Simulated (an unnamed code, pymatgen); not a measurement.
## LuZrSn3: diffraction from a script

Wanted: positions, intensities and indices of the lines of LuZrSn3. The structure is made up (other elements in a known structure type) and was relaxed with DFT (PBE) in that symmetry; it need not be stable.

Library: pymatgen 2026.9.24; kinematic powder neutron diffraction, constant wavelength, bound coherent scattering lengths of natural elements, Lorentz factor 1/(sin² θ cos θ), nuclear scattering alone.

## Run 1: neutrons of λ = 1.594 Å

Contents of sample.cif:

```cif
data_sample
_cell_length_a 4.46880
_cell_length_b 4.46880
_cell_length_c 13.96798
_cell_angle_alpha 90.0000
_cell_angle_beta 90.0000
_cell_angle_gamma 90.0000
_space_group_name_H-M_alt 'I4mm'
_space_group_IT_number 107
loop_
_space_group_symop_operation_xyz
  'x,y,z'
  '-y,x,z'
  '-x,-y,z'
  'y,-x,z'
  '-x,y,z'
  'y,x,z'
  'x,-y,z'
  '-y,-x,z'
  'x+1/2,y+1/2,z+1/2'
  '-y+1/2,x+1/2,z+1/2'
  '-x+1/2,-y+1/2,z+1/2'
  'y+1/2,-x+1/2,z+1/2'
  '-x+1/2,y+1/2,z+1/2'
  'y+1/2,x+1/2,z+1/2'
  'x+1/2,-y+1/2,z+1/2'
  '-y+1/2,-x+1/2,z+1/2'
loop_
_atom_site_label
_atom_site_type_symbol
_atom_site_fract_x
_atom_site_fract_y
_atom_site_fract_z
_atom_site_occupancy
  Lu1 Lu 0.500000 0.500000 0.45220 1
  Sn1 Sn 0.000000 0.500000 0.27895 1
  Sn2 Sn 0.000000 0.000000 0.44358 1
  Zr1 Zr 0.500000 0.500000 0.14372 1
```

File run.py:

```python
from pymatgen.analysis.diffraction.neutron import NDCalculator
from pymatgen.core import Structure

s = Structure.from_file("sample.cif")
print(s.composition.formula, "|", len(s), "sites | density %.3f g/cm^3" % s.density)
calc = NDCalculator(wavelength=1.594, debye_waller_factors={"Lu": 0.51, "Sn": 0.61, "Zr": 0.53})
pat = calc.get_pattern(s, two_theta_range=(0, 70))
rows = sorted(zip(pat.y, pat.x, pat.d_hkls, pat.hkls), key=lambda r: -r[0])[:25]
print("the strongest lines\n     I   2theta       d  hkl")
for i, tt, d, hkls in rows:
    print("%6.1f %8.3f %7.4f  " % (i, tt, d) + " ".join("(" + " ".join(map(str, h["hkl"])) + ")x%d" % h["multiplicity"] for h in hkls))
```

```console
$ python run.py
```

```text
Lu2 Zr2 Sn6 | 10 sites | density 7.409 g/cm^3
the strongest lines
     I   2theta       d  hkl
 100.0   39.773  2.3430  (1 1 4)x8
  88.4   32.143  2.8790  (1 1 2)x8
  67.0   41.795  2.2344  (2 0 0)x4
  56.4   59.261  1.6120  (2 0 6)x8
  34.2   60.589  1.5800  (2 2 0)x4
  28.8   40.041  2.3280  (0 0 6)x2
  18.9   21.585  4.2563  (1 0 1)x8
  18.8   28.624  3.2241  (1 0 3)x8
  14.6   62.869  1.5282  (1 1 8)x8
  12.5   51.441  1.8365  (2 1 3)x16
  11.3   13.106  6.9840  (0 0 2)x2
   9.1   50.107  1.8821  (2 0 4)x8
   8.3   47.514  1.9784  (2 1 1)x16
   8.1   29.218  3.1599  (1 1 0)x4
   7.7   26.387  3.4920  (0 0 4)x2
   6.6   50.331  1.8743  (1 1 6)x8
   6.2   39.322  2.3688  (1 0 5)x8
   5.9   65.861  1.4661  (1 0 9)x8
   5.9   58.726  1.6254  (2 1 5)x16
   5.5   67.239  1.4395  (2 2 4)x8
   4.4   68.724  1.4121  (2 1 7)x16
   4.2   43.988  2.1281  (2 0 2)x8
   4.2   69.583  1.3968  (0 0 10)x2
   3.9   68.355  1.4188  (3 0 3)x8
   3.5   51.879  1.8220  (1 0 7)x8
```

It took 1.6 s on 4 threads of Arm Neoverse V1, on a shared host, peak memory 0.16 GiB.

25 lines are printed; the strongest is 114 at 39.77° (d = 2.343 Å).

**Reading.** The cell of run 1 is tetragonal, I4mm. All indices obey h+k+l=2n, so the lattice is body-centred (I). The space group sets no further condition on zones or rows. Absences alone leave I4, I-4, I4/m, I422, I4mm, I-4m2, I-42m and I4/mmm; intensities must choose among them.

[Logs are printed without paths, hosts, clocks, repeated set-up lines and the standing remarks that a program may print on its own settings, such as how far it seeks lower states.]

[A formula made up here can match a known compound.]
